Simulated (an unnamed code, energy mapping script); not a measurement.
# Spin model of NiSe in the NiAs structure from collinear orders, part 2 of 2

How strongly do the moments of NiSe in the NiAs structure couple under PBE+U (1.98 eV)? The plan is to run several orders and fit a Heisenberg model.

PBE with U = 1.98 eV on Ni d, ortho-atomic projectors; plane waves, U on orthogonalised atomic orbitals unless named otherwise, collinear spin, no spin–orbit coupling.

So far: Set-up; Probe run; A run to fix the orbital filling.

In doubt: warnings of the run leave room for a lower electronic state, so energies may not be the lowest and differences between runs may mislead.

**4. Run 1 (parallel; cell A, 4 atoms)**

Each cell gets its own parallel run on the same mesh, so that most of the mesh error cancels in the differences.

The cell differs from that of the last finished run.

input.yaml

```yaml
crystal:
  lattice:
    - [-1.838626971, -3.185041783, -0.001510285]
    - [3.694557517, -0.009990224, -0.032376618]
    - [-0.050183169, 0.031676322, 5.453661907]
  atoms:
    - { symbol: Ni, position: [0.0, 0.0, 0.0], spin: 2.0 }
    - { symbol: Ni, position: [0.0, 0.0, 0.5], spin: 2.0 }
    - { symbol: Se, position: [0.334029899, 0.668119207, 0.249155673] }
    - { symbol: Se, position: [0.665970101, 0.331880793, 0.750844327] }
magnetization:
  spin_polarized: true
kpoints:
  mp_grid: { grid: [12, 12, 7] }
hamiltonian:
  xc: pbe
  hubbard:
    sites:
      - { species: Ni, l: d, u_eff: 1.98 }
      - { site: 0, l: d, u_eff: 1.98, starting_ns: [{ spin: up, occupation_matrix: ni1_major }, { spin: down, occupation_matrix: ni1_minor }] }
      - { site: 1, l: d, u_eff: 1.98, starting_ns: [{ spin: up, occupation_matrix: ni2_major }, { spin: down, occupation_matrix: ni2_minor }] }
    projectors: ortho-atomic
    occupation_matrices:
      ni1_major:
        matrix:
          - [0.974, 0.0, 0.0, 0.0, 0.0]
          - [0.0, 0.962, 0.0, 0.001, -0.015]
          - [0.0, 0.0, 0.963, -0.014, 0.001]
          - [0.0, 0.001, -0.014, 0.968, 0.001]
          - [0.0, -0.015, 0.001, 0.001, 0.967]
      ni1_minor:
        matrix:
          - [0.963, -0.003, 0.002, 0.002, -0.003]
          - [-0.003, 0.691, -0.001, 0.0, -0.209]
          - [0.002, -0.001, 0.689, -0.209, 0.0]
          - [0.002, 0.0, -0.209, 0.824, 0.001]
          - [-0.003, -0.209, 0.0, 0.001, 0.823]
      ni2_major:
        matrix:
          - [0.975, 0.0, 0.0, 0.0, 0.0]
          - [0.0, 0.964, -0.002, 0.002, 0.013]
          - [0.0, -0.002, 0.961, 0.015, 0.002]
          - [0.0, 0.002, 0.015, 0.967, -0.001]
          - [0.0, 0.013, 0.002, -0.001, 0.969]
      ni2_minor:
        matrix:
          - [0.963, -0.004, 0.002, -0.002, 0.003]
          - [-0.004, 0.689, 0.0, 0.002, 0.208]
          - [0.002, 0.0, 0.689, 0.21, 0.002]
          - [-0.002, 0.002, 0.21, 0.823, -0.002]
          - [0.003, 0.208, 0.002, -0.002, 0.826]
scf:
  occupations: { method: fermi_dirac, width: 0.05 }
output:
  eigenvalues: true
  write_density: true
  write_potential: true
  elf: true
  volumetric_format: npy
```

The run is started by

```sh
> dft run input.yaml --threads 4 --pin off --max-ram 8192MiB --backend cpu --events-out ev --progress --plain --runs-dir out
```

Numbers of over 12 decimals in the logs are rounded to 6 here.

Output:

```text
[...]
Crystal: 4 atoms, lattice volume = 64.268 Å³
Basis set: ecut = 420 eV, 1245 PW (Γ)
Bands: 44, of which v1, the nominal top of the filled ones, is band 34 counted from 1 (33 counted from 0)
Symmetry: 2 space group operations
[...]
k-points: 506 of 1008
[...]
Starting moments: Σ|m| = 4 μB on 2 of 4 sites
[...]
SCF iter   1: F=—  HF=-22618.071668 eV  |F-HF|=—  |Δ(HF+E_count)|=         —  Δρ=2.14e-1 (↑3.78e-2 ↓2.14e-1)  dr2=1.90e1  dr2_m=8.63e0  M=0.879 μB ∫|m|=0.927 μB  β_m=0.30  ethr=3.10e-3  ⟨swp⟩=5.8  Hψ=153871  notcnv=0  defer=22
[...]
SCF iter  27: F=-22616.710744 eV  HF=-22616.710744 eV  |F-HF|=2.82e-9  |Δ(HF+E_count)|=   4.54e-9  Δρ=7.00e-6 (↑7.00e-6 ↓3.83e-6)  dr2=9.21e-9  dr2_m=1.62e-8  M=0.000 μB ∫|m|=0.001 μB  ethr=1.18e-11  ⟨swp⟩=1.4  Hψ=126409  notcnv=0
SCF 1 converged in 27 iterations: F = -22616.710744 eV  dr2 = 9.21e-9
[...]
point 1 (+, 4.0e-4 eV away): F - F(close) = -1.774e-5 eV
  point 2 (+, 1.6e-3 eV away): F - F(close) = -6.859e-5 eV
  point 3 (+, 6.4e-3 eV away): F - F(close) = -2.656e-4 eV
  point 4 (+, 2.6e-2 eV away): F - F(close) = -1.008e-3 eV
  point 5 (+, 1.0e-1 eV away): F - F(close) = -3.539e-3 eV
  point 6 (+, 4.1e-1 eV away): F - F(close) = -8.784e-3 eV
  point 7 (+, 1.6e0 eV away): F - F(close) = +2.797e-2 eV
  point 8 (-, 2.6e-2 eV away): F - F(close) = -1.127e-3 eV
  point 9 (-, 1.0e-1 eV away): F - F(close) = -4.581e-3 eV
  point 10 (-, 4.1e-1 eV away): F - F(close) = -1.728e-2 eV
  point 11 (-, 1.6e0 eV away): F - F(close) = -3.904e-2 eV
  point 12 (-, 6.6e0 eV away): F - F(close) = +2.616e-1 eV
[...]
SCF iter  19: F=-22616.834504 eV  HF=-22616.834504 eV  |F-HF|=7.46e-10  |Δ(HF+E_count)|=  1.53e-10  Δρ=7.85e-7 (↑6.73e-7 ↓7.85e-7)  dr2=1.06e-9  dr2_m=1.80e-11  M=-0.002 μB ∫|m|=2.068 μB  ethr=3.41e-11  ⟨swp⟩=1.0  Hψ=90738  notcnv=0
SCF 2 converged in 19 iterations: F = -22616.834504 eV  dr2 = 1.06e-9
[...]
SCF converged after 19 iterations
an eigenvalue changed by more than its tolerance at an iteration that met the thresholds in force, so the SCF went on 1 time: the last check found none over its tolerance
Magnetization: -0.0024 μB (33.9988 up, 34.0012 down)
Absolute magnetization: 2.0719 μB (∫|ρ↑−ρ↓|, with the PAW one-centre terms)
[...]
Per-site moments (μB) at R_I (Å): [(-0.870938, 1.036025), (0.872432, 1.036944), (-0.000977746, 1.036025), (-0.000977746, 1.036025)]
Free energy (F): -22616.834504 eV
[...]
Internal energy: -22616.821808 eV  (E = F + TS)
E sigma→0 (E₀):  -22616.828156 eV
Entropy (-TS):   -0.012696 eV (-3.174 meV/atom)
Fermi energy:    13.385299 eV
[...]
--- Specified on-site occupations, and those of the state reported ---
  electrons in the specified blocks: 17.6500 specified, 17.6489 found
  site 0 (l=d) ↑: largest change of an orbital's occupation 0.4167; electrons 4.8340 specified, 3.9882 found; spectral distance 0.5862
  site 0 (l=d) ↓: largest change of an orbital's occupation 0.4159; electrons 3.9900 specified, 4.8361 found; spectral distance 0.5849
[...]
--- Band table (eV; the first three rows and the last of 1012) ---
  k-point 0 ↑: bands = [... 30 lower, 12.2486, 12.2556, 12.2735, 13.3961, 14.8249, 14.8357, 16.4635, 16.5168, ... 6 higher]
  k-point 1 ↑: bands = [... 30 lower, 12.1430, 12.5476, 12.5910, 12.8576, 14.7872, 14.7896, 16.6932, 16.9303, ... 6 higher]
  k-point 2 ↑: bands = [... 30 lower, 11.7707, 11.9444, 13.0168, 13.1120, 14.6478, 14.6863, 17.1515, 17.6839, ... 6 higher]
  k-point 505 ↓: bands = [... 30 lower, 11.3424, 11.3856, 12.3017, 12.8464, 13.6492, 14.2359, 16.4009, 17.2533, ... 6 higher]
Occupation matrices written to <dir>
```

Elapsed: 5.3 min, on 4 threads of Arm Neoverse V1, shared host; peak memory 3.2 GiB.

Spin moment in the sphere by atom:

```tsv
atom	spin moment in the sphere (μB)
Ni1	-0.871
Ni2	0.872
Se3	-0.001
Se4	-0.001
```

The run ends antiferromagnetic, not as typed: a moment turned or collapsed in the SCF or in the program's search for a lower state.

Spin density in the ac plane of the conventional cell at fractional y = 0.000, with atoms of Ni and Se within 0.2 Å of it.

Ten even steps from '_' (-2.6 e/Å³) to '@' (2.7 e/Å³), each cell a mean:
```
::================================::
====================================
====================================
====================================
====================================
++++====================++======++++
##++============================++##
@@**++==========================++##
++++++============================++
==++========++======================
====================================
====================================
====================================
====================================
__--==============================::
```
Columns run along a (6.4 Å), rows up along c (5.5 Å), edges of the conventional cell, whose origin can differ from the input's. Atoms in or near the plane, at fractional coordinates: Ni at (0.00, 0.00), Ni at (0.00, 0.50), Se at (0.33, 0.25), Se at (0.67, 0.75).

ELF in the ac plane of the conventional cell at fractional y = 0.000, with atoms of Ni and Se within 0.2 Å of it. It is the smooth field of the valence electrons, not physical close to the nuclei.

Ten even steps from '_' (0.02) to '@' (0.78), each cell a mean:
```
**==::............--**%%%%##++::::++
--::....________::**@@@@@@@@%%==..--
::......________==%%@@**++%%@@##::..
..::....________==%%%%--::**@@%%--::
::......________==%%@@**++%%@@##::..
--::....________::**@@@@@@@@%%--..--
**==::............--**%%%%##==::::++
%%==::::==++**++::..::------::::--**
++::..==%%@@@@%%**--..______....--==
::..--%%@@%%%%@@@@++..______......::
..::++@@@@++--##@@**::______........
..::++@@@@==--##@@**::________......
::..--%%@@%%##@@@@++..______......::
++::..++%%@@@@%%**--..______....::==
##==::::==****++--..::----::::::--**
```
Columns run along a (6.4 Å), rows up along c (5.5 Å), edges of the conventional cell, whose origin can differ from the input's. Atoms in or near the plane, at fractional coordinates: Ni at (0.00, 0.00), Ni at (0.00, 0.50), Se at (0.33, 0.25), Se at (0.67, 0.75).

**5. Run 2 (parallel; cell B, 8 atoms)**

A new cell needs its own zero of energy.

Changes to input.yaml since step 4:

```diff
@@ -2,10 +2,14 @@
   lattice:
-    - [-1.838626971, -3.185041783, -0.001510285]
-    - [3.694557517, -0.009990224, -0.032376618]
+    - [-3.694557517, 0.009990224, 0.032376618]
     - [-0.050183169, 0.031676322, 5.453661907]
+    - [-0.017303575, 6.38007379, 0.035397188]
   atoms:
     - { symbol: Ni, position: [0.0, 0.0, 0.0], spin: 2.0 }
-    - { symbol: Ni, position: [0.0, 0.0, 0.5], spin: 2.0 }
-    - { symbol: Se, position: [0.334029899, 0.668119207, 0.249155673] }
-    - { symbol: Se, position: [0.665970101, 0.331880793, 0.750844327] }
+    - { symbol: Ni, position: [0.5, 0.0, 0.5], spin: 2.0 }
+    - { symbol: Ni, position: [0.0, 0.5, 0.0], spin: 2.0 }
+    - { symbol: Ni, position: [0.5, 0.5, 0.5], spin: 2.0 }
+    - { symbol: Se, position: [0.998895743, 0.249155673, 0.33298505] }
+    - { symbol: Se, position: [0.498895743, 0.249155673, 0.83298505] }
+    - { symbol: Se, position: [0.501104258, 0.750844327, 0.16701495] }
+    - { symbol: Se, position: [0.001104257, 0.750844327, 0.66701495] }
 magnetization:
@@ -13,3 +17,3 @@
 kpoints:
-  mp_grid: { grid: [12, 12, 7] }
+  mp_grid: { grid: [11, 7, 6] }
 hamiltonian:
@@ -20,3 +24,5 @@
       - { site: 0, l: d, u_eff: 1.98, starting_ns: [{ spin: up, occupation_matrix: ni1_major }, { spin: down, occupation_matrix: ni1_minor }] }
-      - { site: 1, l: d, u_eff: 1.98, starting_ns: [{ spin: up, occupation_matrix: ni2_major }, { spin: down, occupation_matrix: ni2_minor }] }
+      - { site: 1, l: d, u_eff: 1.98, starting_ns: [{ spin: up, occupation_matrix: ni1_major }, { spin: down, occupation_matrix: ni1_minor }] }
+      - { site: 2, l: d, u_eff: 1.98, starting_ns: [{ spin: up, occupation_matrix: ni2_major }, { spin: down, occupation_matrix: ni2_minor }] }
+      - { site: 3, l: d, u_eff: 1.98, starting_ns: [{ spin: up, occupation_matrix: ni2_major }, { spin: down, occupation_matrix: ni2_minor }] }
     projectors: ortho-atomic
@@ -55,5 +61 @@
   eigenvalues: true
-  write_density: true
-  write_potential: true
-  elf: true
-  volumetric_format: npy
```

Output:

```text
[...]
Crystal: 8 atoms, lattice volume = 128.536 Å³
Basis set: ecut = 420 eV, 2503 PW (Γ)
Bands: 87, of which v1, the nominal top of the filled ones, is band 68 counted from 1 (67 counted from 0)
Symmetry: 4 space group operations
[...]
k-points: 232 of 462
[...]
Starting moments: Σ|m| = 8 μB on 4 of 8 sites
[...]
SCF iter   1: F=—  HF=-45236.154754 eV  |F-HF|=—  |Δ(HF+E_count)|=         —  Δρ=2.14e-1 (↑3.80e-2 ↓2.14e-1)  dr2=3.81e1  dr2_m=1.73e1  M=1.723 μB ∫|m|=1.831 μB  β_m=0.30  ethr=3.10e-3  ⟨swp⟩=5.4  Hψ=133943  notcnv=0  defer=102
[...]
SCF iter  26: F=-45233.417535 eV  HF=-45233.417535 eV  |F-HF|=2.98e-8  |Δ(HF+E_count)|=   9.93e-8  Δρ=4.13e-6 (↑1.91e-6 ↓4.13e-6)  dr2=3.24e-8  dr2_m=3.46e-9  M=-0.000 μB ∫|m|=0.000 μB  ethr=5.47e-11  ⟨swp⟩=1.0  Hψ=110497  notcnv=0
SCF 1 converged in 26 iterations: F = -45233.417535 eV  dr2 = 3.24e-8
[...]
point 1 (+, 4.0e-4 eV away): F - F(close) = -2.076e-5 eV
  point 2 (+, 1.6e-3 eV away): F - F(close) = -8.270e-5 eV
  point 3 (+, 6.4e-3 eV away): F - F(close) = -3.297e-4 eV
  point 4 (+, 2.6e-2 eV away): F - F(close) = -1.313e-3 eV
  point 5 (+, 1.0e-1 eV away): F - F(close) = -5.160e-3 eV
  point 6 (+, 4.1e-1 eV away): F - F(close) = -1.910e-2 eV
  point 7 (+, 1.6e0 eV away): F - F(close) = -5.202e-2 eV
  point 8 (+, 6.6e0 eV away): F - F(close) = +1.222e-1 eV
  point 9 (-, 1.0e-1 eV away): F - F(close) = -5.022e-3 eV
  point 10 (-, 4.1e-1 eV away): F - F(close) = -1.804e-2 eV
  point 11 (-, 1.6e0 eV away): F - F(close) = -4.356e-2 eV
  point 12 (-, 6.6e0 eV away): F - F(close) = +1.868e-1 eV
[...]
SCF 2 converged in 19 iterations: F = -45233.669490 eV  dr2 = 1.39e-8
[...]
SCF converged after 19 iterations
Magnetization: 0.0056 μB (68.0028 up, 67.9972 down)
Absolute magnetization: 4.1414 μB (∫|ρ↑−ρ↓|, with the PAW one-centre terms)
[...]
Per-site moments (μB) at R_I (Å): [(0.870273, 1.036025), (0.870273, 1.036025), (-0.871714, 1.036944), (-0.871714, 1.036944), (0.00109326, 1.036025), (0.00109326, 1.036025), (0.00109326, 1.036025), (0.00109326, 1.036025)]
Free energy (F): -45233.669490 eV
[...]
Internal energy: -45233.644775 eV  (E = F + TS)
E sigma→0 (E₀):  -45233.657132 eV
Entropy (-TS):   -0.024715 eV (-3.089 meV/atom)
Fermi energy:    13.385012 eV
[...]
--- Specified on-site occupations, and those of the state reported ---
  electrons in the specified blocks: 35.3000 specified, 35.2985 found
[...]
--- Band table (eV; the first three rows and the last of 464) ---
  k-point 0 ↑: bands = [... 64 lower, 12.2532, 12.2750, 12.3093, 13.3931, 13.8773, 14.7883, 14.8555, 15.0545, ... 15 higher]
  k-point 1 ↑: bands = [... 64 lower, 12.1993, 12.2648, 12.3498, 13.4781, 13.9627, 14.4651, 14.7937, 15.0272, ... 15 higher]
  k-point 2 ↑: bands = [... 64 lower, 12.0353, 12.2118, 12.5120, 13.3614, 14.1518, 14.1780, 14.7977, 14.9539, ... 15 higher]
  k-point 231 ↓: bands = [... 64 lower, 11.7185, 11.7260, 12.3191, 12.3685, 13.6455, 13.9841, 14.0591, 14.2671, ... 15 higher]
Occupation matrices written to <dir>
```

The job ended after 14 min (4 threads; peak memory 5.4 GiB).

Spin moment in the sphere by atom:

```tsv
atom	spin moment in the sphere (μB)
Ni1	0.870
Ni2	0.870
Ni3	-0.872
Ni4	-0.872
Se5	0.001
Se6	0.001
Se7	0.001
Se8	0.001
```

The run ends antiferromagnetic, not as typed: a moment turned or collapsed in the SCF or in the program's search for a lower state.

**6. From energies to couplings**

Each energy difference is a sum of couplings weighted by the pairs that the order reverses. A few near shells are fitted to the differences by least squares. Energies are those extrapolated to zero occupation width, not the free energies F.

Energies from the parallel order of the same cell:

```tsv
order	atoms	energy (meV a magnetic atom)	moments (μB)	moments kept as typed
parallel in cell A (typed; ended antiferromagnetic)	4	-	0.87	no
parallel in cell B (typed; ended antiferromagnetic)	8	-	0.87	no
```

No pair of orders in one cell converged with its signs kept, so no coupling can be fitted.

**7. Summary of results**

```
couplings : not obtained
```

**Reading.** Only parallel starts were run, since none kept its moments as typed; they end antiferromagnetic.

[Logs and program files are shortened in this print: banners, set-up blocks, solver, clock and traceback lines can be left out without a mark of their own.]

[Logs are printed without paths, hosts, clocks, repeated set-up lines and the standing remarks that a program may print on its own settings, such as how far it seeks lower states.]

[Hosts, paths, dates, database ids (printed as entryN), source tags and the programs' standing remarks are cut or masked in the printed files.]

[Where a cell is said to come from a database of computed structures, the database is the Materials Project.]
